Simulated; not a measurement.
# A ladder of settings on generalised stacking fault on (111) (glide set) of a Ge-Si solid solution (72 atoms)

Aim: see how far forces, energy, pressure and gap of generalised stacking fault on (111) (glide set) of a Ge-Si solid solution (72 atoms) move when the settings change, and what each change costs. A setting counts as converged where the r.m.s. difference of forces stays under 1 % of the r.m.s. force.

Method: Kohn-Sham DFT, PBE, PAW (set soft_2), plane waves.

## (1) The structure

The cell holds 72 atoms: 51 Ge and 21 Si. Its edges and angles: a = 6.849 Å, b = 11.862 Å, c = 19.579 Å, α = 90.0°, β = 88.3°, γ = 90.0°. It derives from Ge and Si. Diamond-structure Ge lattice (a = 5.5919 Å, the value set for the mixture), cell with z along [111], 1 x 3 x 2 periods; the third cell vector is tilted by 0.083 of 1/2[11-2] and lengthened by 0.2 Å, so the cell holds one fault (glide set); displaced by a Gaussian of 0.01 Å; 21 of 72 Ge sites given to Si at random (lattice constant by Vegard's rule between Ge and Si).

Limits known from the start: The host structure and its lattice constant were typed by rule, without a check against the phase diagram.

## (2) Plane-wave single point

The first run fixes the reference, at a cutoff of 420 eV.

The input, input.yaml:

```yaml
crystal:
  lattice:
    - [6.84865, 0.0, 0.0]
    - [0.0, 11.86221, 0.0]
    - [0.5707, 0.0, 19.57091]
  atoms:
    - { symbol: Ge, position: [0.49677, 0.16762, 0.0209] }
    - { symbol: Ge, position: [0.48619, 0.16677, 0.14499] }
    - { symbol: Ge, position: [0.81705, 0.16683, 0.18546] }
    - { symbol: Si, position: [0.8059, 0.16645, 0.30862] }
    - { symbol: Si, position: [0.99902, 0.00021, 0.02095] }
    - { symbol: Ge, position: [0.98785, 0.99899, 0.14373] }
    - { symbol: Si, position: [0.31558, 0.9999, 0.18511] }
    - { symbol: Ge, position: [0.30509, 0.00087, 0.31042] }
    - { symbol: Ge, position: [0.63723, 0.00085, 0.35052] }
    - { symbol: Si, position: [0.62627, 0.00022, 0.47445] }
    - { symbol: Si, position: [0.49855, 0.50021, 0.02067] }
    - { symbol: Si, position: [0.49071, 0.49971, 0.14401] }
    - { symbol: Ge, position: [0.8167, 0.50021, 0.18627] }
    - { symbol: Ge, position: [0.80629, 0.49976, 0.30857] }
    - { symbol: Si, position: [0.99858, 0.3347, 0.02084] }
    - { symbol: Ge, position: [0.98712, 0.33449, 0.14516] }
    - { symbol: Ge, position: [0.31766, 0.33224, 0.186] }
    - { symbol: Si, position: [0.30659, 0.33256, 0.30957] }
    - { symbol: Ge, position: [0.63734, 0.33365, 0.35017] }
    - { symbol: Si, position: [0.62587, 0.33388, 0.47416] }
    - { symbol: Ge, position: [0.13519, 0.16623, 0.35066] }
    - { symbol: Ge, position: [0.12557, 0.16713, 0.47498] }
    - { symbol: Si, position: [0.45682, 0.1674, 0.51569] }
    - { symbol: Si, position: [0.44958, 0.16727, 0.63986] }
    - { symbol: Ge, position: [0.77638, 0.16585, 0.68014] }
    - { symbol: Si, position: [0.76647, 0.16518, 0.80394] }
    - { symbol: Ge, position: [0.9562, 0.00054, 0.51573] }
    - { symbol: Ge, position: [0.94389, 0.0006, 0.63968] }
    - { symbol: Si, position: [0.27478, 0.99973, 0.68087] }
    - { symbol: Ge, position: [0.26736, 0.99954, 0.80449] }
    - { symbol: Ge, position: [0.59584, 0.00194, 0.84568] }
    - { symbol: Si, position: [0.58628, 0.99883, 0.96892] }
    - { symbol: Ge, position: [0.49805, 0.83278, 0.0208] }
    - { symbol: Si, position: [0.48926, 0.83254, 0.14464] }
    - { symbol: Ge, position: [0.81731, 0.83283, 0.18601] }
    - { symbol: Ge, position: [0.80959, 0.83216, 0.30854] }
    - { symbol: Ge, position: [0.00168, 0.66635, 0.02112] }
    - { symbol: Ge, position: [0.98842, 0.66772, 0.14416] }
    - { symbol: Ge, position: [0.31702, 0.6677, 0.18586] }
    - { symbol: Ge, position: [0.309, 0.66774, 0.30956] }
    - { symbol: Ge, position: [0.6373, 0.66586, 0.35072] }
    - { symbol: Ge, position: [0.62946, 0.66727, 0.47475] }
    - { symbol: Ge, position: [0.13468, 0.50185, 0.35025] }
    - { symbol: Ge, position: [0.12428, 0.49947, 0.47455] }
    - { symbol: Ge, position: [0.45912, 0.50011, 0.51615] }
    - { symbol: Ge, position: [0.44361, 0.50034, 0.63859] }
    - { symbol: Ge, position: [0.77714, 0.49929, 0.68116] }
    - { symbol: Ge, position: [0.76576, 0.50134, 0.80385] }
    - { symbol: Si, position: [0.95727, 0.33334, 0.51632] }
    - { symbol: Si, position: [0.94699, 0.33322, 0.63928] }
    - { symbol: Ge, position: [0.27654, 0.33457, 0.67984] }
    - { symbol: Ge, position: [0.26384, 0.33329, 0.80468] }
    - { symbol: Ge, position: [0.59694, 0.33334, 0.84557] }
    - { symbol: Ge, position: [0.58474, 0.3334, 0.96947] }
    - { symbol: Ge, position: [0.09594, 0.16743, 0.8461] }
    - { symbol: Ge, position: [0.0877, 0.16669, 0.96899] }
    - { symbol: Ge, position: [0.13619, 0.83276, 0.34939] }
    - { symbol: Ge, position: [0.12558, 0.83322, 0.47452] }
    - { symbol: Ge, position: [0.45519, 0.83287, 0.51494] }
    - { symbol: Ge, position: [0.44471, 0.83405, 0.63959] }
    - { symbol: Ge, position: [0.77808, 0.83473, 0.68029] }
    - { symbol: Ge, position: [0.7668, 0.83299, 0.80497] }
    - { symbol: Ge, position: [0.95584, 0.66637, 0.51505] }
    - { symbol: Ge, position: [0.94651, 0.66774, 0.63969] }
    - { symbol: Ge, position: [0.27633, 0.66596, 0.68025] }
    - { symbol: Ge, position: [0.26701, 0.66689, 0.80435] }
    - { symbol: Ge, position: [0.5962, 0.66607, 0.84572] }
    - { symbol: Si, position: [0.58668, 0.66567, 0.96911] }
    - { symbol: Si, position: [0.0949, 0.4992, 0.8467] }
    - { symbol: Si, position: [0.08781, 0.50099, 0.96973] }
    - { symbol: Ge, position: [0.09698, 0.83368, 0.84522] }
    - { symbol: Si, position: [0.08514, 0.83374, 0.969] }
kpoints:
  mp_grid: { grid: [2, 1, 1] }
hamiltonian:
  xc: pbe
scf:
  occupations: { method: gaussian, width: 0.025 }
output:
  forces: true
  stress: true
  populations: true
  dos:
    method: { smearing: { sigma: 0.1 } }
    de: 0.1
    projected: { site_lists: { Ge: [Ge], Si: [Si] } }
  eigenvalues: true
  write_density: true
  write_potential: true
  volumetric_format: npy
  elf: true
```

Launch:

```
dft run input.yaml --threads 8 --pin off --max-ram 15872MiB --backend cpu --events-out ev --progress --plain --runs-dir out
```

Numbers of over 12 decimals in the logs are rounded to 6 here.

The program printed:

```text
Engine: dft, x86_64-unknown-linux-gnu
Pseudopotentials: kind: paw
Pseudopotential: Ge, paw, valence charge 14, recommended cutoff 420 eV (normal), Ge.paw
Pseudopotential: Si, paw, valence charge 4, recommended cutoff 420 eV (normal), Si.paw
[... 5 lines on functional and potentials left out ...]
Crystal: 72 atoms, lattice volume = 1589.943 Å³
Basis set: ecut = 420 eV, 31103 PW (Γ), exchange–correlation on 96×160×270 points (8 copies of the dense FFT grid, shifted against one another)
Bands: 479, of which v1, the nominal top of the filled ones, is band 399 counted from 1 (398 counted from 0)
Symmetry: 1 space group operations
Space group: P1 (ITA 1), of the structure as read, at distance tolerance 1.2e-4 Å
k-points: 2
[... 5 lines on functional and potentials left out ...]
Initial density: superposition of atomic densities (neutral atoms: chi_scale 0, normalization atom), corrected by the library's trained network
Initial wavefunctions: pseudopotential atomic-orbital guess
Functional: x = pbe(κ = 0.804, μ = 0.219515), c = pbe(β = 0.066725)
SCF iter   1: F=—  HF=-232384.332622 eV  |F-HF|=—  |Δ(HF+E_count)|=         —  Δρ=2.74e-3  dr2=4.50e-1  ethr=1.77e-3  ⟨swp⟩=5.5  Hψ=3384  notcnv=0  defer=47
preconditioner: auto → Resta (q_TF=auto, 2.432 Å⁻¹)  ε∞=2.7  [insulator: Δε(μ)=0.265 eV  Ē_g=20.305 eV  σ=0.025 eV  W_gap=1.00  n_scr=386 (ndim 8)  ℏωp=26.3 eV  f_vac=0.024  D(μ)=0.00/eV (n_scr^D=0)  ε∞_Penn≈2.7]
SCF iter   2: F=—  HF=-232384.317903 eV  |F-HF|=—  |Δ(HF+E_count)|=   1.47e-2  Δρ=1.85e-3  dr2=7.91e-1  ethr=5.63e-5  ⟨swp⟩=3.0  Hψ=1916  notcnv=0  defer=144
SCF iter   3: F=—  HF=-232384.263914 eV  |F-HF|=—  |Δ(HF+E_count)|=   5.40e-2  Δρ=1.18e-3  dr2=9.20e-2  ethr=5.63e-5  ⟨swp⟩=4.0  Hψ=1000  notcnv=0  defer=144
SCF iter   4: F=—  HF=-232384.259226 eV  |F-HF|=—  |Δ(HF+E_count)|=   4.69e-3  Δρ=5.06e-4  dr2=7.10e-3  ethr=1.15e-5  ⟨swp⟩=1.0  Hψ=1102  notcnv=0  defer=144
SCF iter   5: F=—  HF=-232384.258016 eV  |F-HF|=—  |Δ(HF+E_count)|=   1.21e-3  Δρ=1.77e-4  dr2=5.45e-4  ethr=8.89e-7  ⟨swp⟩=2.0  Hψ=1575  notcnv=0  defer=144
SCF iter   6: F=—  HF=-232384.258161 eV  |F-HF|=—  |Δ(HF+E_count)|=   1.45e-4  Δρ=7.93e-5  dr2=9.80e-4  ethr=6.83e-8  ⟨swp⟩=2.0  Hψ=1612  notcnv=0  defer=144
SCF iter   7: F=—  HF=-232384.258088 eV  |F-HF|=—  |Δ(HF+E_count)|=   7.27e-5  Δρ=3.66e-5  dr2=1.62e-4  ethr=6.83e-8  ⟨swp⟩=2.0  Hψ=983  notcnv=0  defer=144
SCF iter   8: F=—  HF=-232384.258074 eV  |F-HF|=—  |Δ(HF+E_count)|=   1.42e-5  Δρ=1.89e-5  dr2=1.97e-5  ethr=2.03e-8  ⟨swp⟩=2.0  Hψ=965  notcnv=0  defer=144
SCF iter   9: F=—  HF=-232384.258168 eV  |F-HF|=—  |Δ(HF+E_count)|=   9.44e-5  Δρ=7.85e-6  dr2=3.07e-6  ethr=2.47e-9  ⟨swp⟩=3.0  Hψ=1612  notcnv=0  defer=144
SCF iter  10: F=—  HF=-232384.258169 eV  |F-HF|=—  |Δ(HF+E_count)|=   9.45e-7  Δρ=3.71e-6  dr2=7.80e-7  ethr=3.85e-10  ⟨swp⟩=2.0  Hψ=1028  notcnv=0  defer=144
SCF iter  11: F=—  HF=-232384.258169 eV  |F-HF|=—  |Δ(HF+E_count)|=   1.91e-7  Δρ=1.59e-6  dr2=2.21e-7  ethr=9.78e-11  ⟨swp⟩=2.0  Hψ=1001  notcnv=0  defer=144
SCF iter  12: F=—  HF=-232384.258169 eV  |F-HF|=—  |Δ(HF+E_count)|=   7.37e-8  Δρ=1.29e-6  dr2=5.94e-7  ethr=1.25e-11  ⟨swp⟩=14.0  Hψ=6575  notcnv=0  recentre
SCF iter  13: F=-232384.258169 eV  HF=-232384.258169 eV  |F-HF|=2.26e-8  |Δ(HF+E_count)|=   3.74e-8  Δρ=7.11e-7  dr2=4.47e-8  ethr=1.25e-11  ⟨swp⟩=5.5  Hψ=4647  notcnv=0
SCF 1 converged in 13 iterations: F = -232384.258169 eV  dr2 = 4.47e-8
  greatest PAW one-centre occupation: 0.998 electrons in one spin orbital (limit 2), on the Ge atom at site 0 (counted from 0), in its partial waves of l = 2
SCF converged after 13 iterations
Free energy (F): -232384.258169 eV
Harris-Foulkes:  -232384.258169 eV  (|F-HF|=2.26e-8)
Internal energy: -232384.258169 eV  (E = F + TS)
E sigma→0 (E₀):  -232384.258169 eV
Entropy (-TS):   -0.000000 eV (-0.000 meV/atom)
Fermi energy:    8.314688 eV
--- Per-component energies (eV) ---
  E_band       = -7829.115576
  E_kinetic    = 6539.725526
  E_local      = -145997.444814  (includes V_loc(G=0)·N_el)
  E_nonlocal   = 21908.683256
  E_hartree    = 65021.739753
  E_xc         = -5012.561406
  E_vxc        = -4276.961881  (∫ρ·V_xc dr)
  E_paw        = -113799.070780  (= ΣΔE_a)
  E_vpaw       = -16046.599301  (= ΣTr[D̂ρ^β])
  E_aug_tail   = 0.015591  (compensation charges beyond the density's cutoff)
  E_ewald      = -61045.345296
  E_smearing   = -0.000000  (= −TS)
  E_closure    = 0.000000  (closes the sum)
  Σ components = -232384.258169   (vs F -232384.258169, Δ=0.00e0)
--- Forces (eV/Å), atoms counted from 1 ---
  atom   1  Ge    -1.57241851    -0.90783662     0.06852450
  atom   2  Ge    -0.20363268    -0.52362310    -0.01486102
  atom   3  Ge     0.06160577    -0.07932076     0.40284786
  atom   4  Si     0.02298072     0.07672996     0.06964105
  atom   5  Si    -1.59896446    -0.47585211    -0.24217238
  atom   6  Ge     0.31301596     0.11178008    -0.26050819
  atom   7  Si     0.42548587    -0.40300085     0.06470883
  atom   8  Ge     0.10619929    -0.13462445    -0.81861780
  atom   9  Ge     0.26679573     0.13518780     0.29586906
  atom  10  Si    -0.19877392     0.37187717     0.10048357
  atom  11  Si    -1.58590248     0.45397332     0.34174147
  atom  12  Si    -0.31487978     0.07427850    -0.36647097
  atom  13  Ge    -0.30303265     0.18578787    -0.37814453
  atom  14  Ge    -0.05534232     0.02148580     0.15398106
[...]
atom  71  Ge     0.00977335    -0.08006576     0.66987706
  atom  72  Si     1.42341982     0.41208210     0.04175227
  max |Σ_I F_I| component: 1.03e-5 eV/Å
--- Stress (GPa, compression-positive) ---
        0.659805       0.013217      -0.855880
        0.013217       6.972397      -0.036280
       -0.855880      -0.036280       2.196384
  P = ⅓ Tr σ = 3.2762 GPa (32.762 kbar)
--- Band table (eV) ---
  k-point 0: bands = ["-16.9609", "-16.9561", "-16.9532", "-16.9530", [... 463 levels ...], "11.5605", "11.5988", "11.6504", "11.6717", "11.7274", "11.7921", "11.8297", "12.0393", "12.0870", "12.1232", "12.1733", "12.3687"]
  k-point 1: bands = ["-16.9608", "-16.9532", "-16.9498", "-16.9480", [... 463 levels ...], "11.8168", "11.8463", "11.8693", "11.9200", "11.9314", "11.9878", "12.0244", "12.0427", "12.6215", "12.6305", "12.6914", "12.7070"]
--- Löwdin populations: 72 sites ---
  site symbol       q [e]
     0     Ge     13.9982
     1     Ge     13.9856
     2     Ge     13.9777
[...]
71     Si      3.9323
  spilling = 0.002355 (of n_electrons = 798.000000)
```

Wall time 15 s (8 threads of AMD EPYC 9R45, shared host); peak memory 6.8 GiB.

In the SCF lines HF is the Harris–Foulkes energy and dr2 the Hartree energy of the density residual, in eV; the loop may stop once dr2 is under the threshold and the program's other checks hold. Hψ counts applications of the Hamiltonian.

The run gave:

* free energy: -232384.2582 eV
* free energy per atom: -3227.5591 eV/atom
* SCF cycles: 13
* pressure: 3.276 GPa
* r.m.s. force component: 0.4746 eV/Å
* longest force: 1.909 eV/Å
* Fermi energy: 8.315 eV
* gap (highest filled to lowest empty level): 0.1846 eV
* spilling of the projection: 0.002355

The r.m.s. force component of 0.47 eV/Å and the pressure of 3.3 GPa set the scale for the differences below.

## (3) Functional revPBE

This functional strengthens the gradient correction of exchange, which tends to weaken binding against PBE.

This step: Kohn-Sham DFT, revPBE, PAW (set soft_2), plane waves.

Changes to input.yaml since step 2:

```diff
@@ -10,3 +10,3 @@
 hamiltonian:
-  xc: pbe
+  xc: revpbe
 scf:
@@ -22,5 +22 @@
   eigenvalues: true
-  write_density: true
-  write_potential: true
-  volumetric_format: npy
-  elf: true
```

The program printed:

```text
[...]
Crystal: 72 atoms, lattice volume = 1589.943 Å³
Basis set: ecut = 420 eV, 31103 PW (Γ), exchange–correlation on 96×160×270 points (8 copies of the dense FFT grid, shifted against one another)
Bands: 479, of which v1, the nominal top of the filled ones, is band 399 counted from 1 (398 counted from 0)
Symmetry: 1 space group operations
[...]
k-points: 2
[...]
SCF iter   1: F=—  HF=-232638.617497 eV  |F-HF|=—  |Δ(HF+E_count)|=         —  Δρ=3.31e-3  dr2=4.93e-1  ethr=1.77e-3  ⟨swp⟩=5.5  Hψ=3382  notcnv=0  defer=46
[...]
SCF iter  12: F=—  HF=-232638.542385 eV  |F-HF|=—  |Δ(HF+E_count)|=   1.77e-7  Δρ=1.30e-6  dr2=5.47e-7  ethr=1.25e-11  ⟨swp⟩=10.5  Hψ=4514  notcnv=0  recentre
SCF iter  13: F=-232638.542384 eV  HF=-232638.542384 eV  |F-HF|=1.53e-8  |Δ(HF+E_count)|=   2.50e-8  Δρ=7.38e-7  dr2=1.03e-8  ethr=1.25e-11  ⟨swp⟩=2.0  Hψ=2576  notcnv=0
SCF 1 converged in 13 iterations: F = -232638.542384 eV  dr2 = 1.03e-8
[...]
SCF converged after 13 iterations
Free energy (F): -232638.542384 eV
[...]
Internal energy: -232638.542384 eV  (E = F + TS)
E sigma→0 (E₀):  -232638.542384 eV
Fermi energy:    8.444477 eV
[...]
Σ components = -232638.542384   (vs F -232638.542384, Δ=0.00e0)
--- Forces (eV/Å), atoms counted from 1 ---
  atom   1  Ge    -1.59999299    -0.93200078     0.06858976
  atom   2  Ge    -0.20904055    -0.53838550    -0.01332188
  atom   3  Ge     0.06289417    -0.08153790     0.41130254
  atom   4  Si     0.02520838     0.07823409     0.07049817
[...]
atom  72  Si     1.44861830     0.43040577     0.04571553
  max |Σ_I F_I| component: 1.20e-5 eV/Å
--- Stress (GPa, compression-positive) ---
        1.897821       0.013466      -0.889210
        0.013466       8.284043      -0.036893
       -0.889210      -0.036893       3.482906
  P = ⅓ Tr σ = 4.5549 GPa (45.549 kbar)
--- Band table (eV) ---
[...]
--- Löwdin populations: 72 sites ---
  site symbol       q [e]
     0     Ge     13.9967
     1     Ge     13.9837
     2     Ge     13.9761
[...]
71     Si      3.9353
  spilling = 0.002408 (of n_electrons = 798.000000)
```

Wall time 14 s (8 threads); peak memory 6.8 GiB.

Forces differ from the reference by 11 meV/Å r.m.s., 2.3 % of their size; the pressure by +1.3 GPa and the gap by +0.0061 eV.

## (4) Cutoff 250 eV

A lower cutoff means fewer plane waves; the question is what that does to the forces. It goes from 420 to 250 eV.

This step: Kohn-Sham DFT, PBE, PAW (set soft_2), plane waves.

input.yaml, the sections that differ from step 3:

```yaml
hamiltonian:
  xc: pbe
output:
  forces: true
  stress: true
  populations: intrinsic
  dos:
    method: { smearing: { sigma: 0.15 } }
    de: 0.1
    projected: { site_lists: { Ge: [Ge], Si: [Si] } }
  eigenvalues: true
basis:
  ecutwfc: "250 eV"
# crystal, kpoints, scf: as in step 3
```

The program printed:

```text
Warning: basis.ecutwfc = 250 eV is below the records' recommended 420 eV, and the density's cutoff is lower with it unless basis.ecutrho_ratio is high enough to keep the records' density cutoff: compare with a run at a higher cutoff
[...]
Crystal: 72 atoms, lattice volume = 1589.943 Å³
Basis set: ecut = 250 eV, 14271 PW (Γ), exchange–correlation on 72×128×216 points (8 copies of the dense FFT grid, shifted against one another)
Bands: 479, of which v1, the nominal top of the filled ones, is band 399 counted from 1 (398 counted from 0)
Symmetry: 1 space group operations
[...]
k-points: 2
[...]
SCF iter   1: F=—  HF=-232326.735471 eV  |F-HF|=—  |Δ(HF+E_count)|=         —  Δρ=6.63e-3  dr2=6.66e-1  ethr=1.77e-3  ⟨swp⟩=6.0  Hψ=3247  notcnv=0  defer=22
[...]
SCF iter  10: F=-232320.466119 eV  HF=-232320.466119 eV  |F-HF|=5.70e-8  |Δ(HF+E_count)|=   1.39e-7  Δρ=1.49e-6  dr2=9.36e-8  ethr=1.25e-11  ⟨swp⟩=11.5  Hψ=3831  notcnv=0
SCF 1 converged in 10 iterations: F = -232320.466119 eV  dr2 = 9.36e-8
[...]
SCF converged after 10 iterations
Free energy (F): -232320.466119 eV
[...]
Internal energy: -232320.466119 eV  (E = F + TS)
E sigma→0 (E₀):  -232320.466119 eV
Entropy (-TS):   -0.000000 eV (-0.000 meV/atom)
Fermi energy:    8.272145 eV
[...]
--- Forces (eV/Å), atoms counted from 1 ---
  atom   1  Ge    -1.57941939    -0.88032220     0.04256717
  atom   2  Ge    -0.21022622    -0.56354325    -0.01439664
  atom   3  Ge     0.06357780    -0.09109174     0.42350490
  atom   4  Si     0.02065998     0.07901530     0.06969975
  atom   5  Si    -1.61238144    -0.46275411    -0.21311861
  atom   6  Ge     0.34731579     0.10553698    -0.29064519
  atom   7  Si     0.42874544    -0.40567502     0.06772894
  atom   8  Ge     0.13478057    -0.12612653    -0.86325276
  atom   9  Ge     0.27664649     0.15709911     0.31814138
  atom  10  Si    -0.20220511     0.37363386     0.09968799
  atom  11  Si    -1.60080671     0.43946256     0.37166653
  atom  12  Si    -0.32257942     0.07538639    -0.36550071
  atom  13  Ge    -0.33893591     0.19657128    -0.39903206
  atom  14  Ge    -0.05090886     0.00375649     0.15102222
[...]
atom  71  Ge    -0.00072875    -0.08543155     0.72475158
  atom  72  Si     1.43512379     0.39845065     0.01133944
  max |Σ_I F_I| component: 4.32e-5 eV/Å
--- Stress (GPa, compression-positive) ---
        1.135565       0.014710      -0.877658
        0.014710       7.413913      -0.045721
       -0.877658      -0.045721       2.734907
  P = ⅓ Tr σ = 3.7615 GPa (37.615 kbar)
--- Band table (eV) ---
[...]
--- intrinsic populations: 72 sites ---
  site symbol       q [e]
     0     Ge     14.0333
     1     Ge     14.0123
     2     Ge     14.0048
[...]
71     Si      3.9596
  spilling = 0.000000 (of n_electrons = 798.000000)
```

Run time: 6.5 s. Hardware: 8 threads; peak memory 3.7 GiB.

The program notes that the cutoff lies under the one recommended for these potentials.

Forces differ from the reference by 20 meV/Å r.m.s., 4.3 % of their size, over a tolerance of 1 %; the energy by +886 meV/atom and the pressure by +0.49 GPa. The setting is coarser than the default on purpose.

(Continued in part 2 of 3.)

[Logs are printed without paths, hosts, clocks, repeated set-up lines and the standing remarks that a program may print on its own settings, such as how far it seeks lower states.]

[Hosts, paths, dates, database ids (printed as entryN), source tags and the programs' standing remarks are cut or masked in the printed files.]
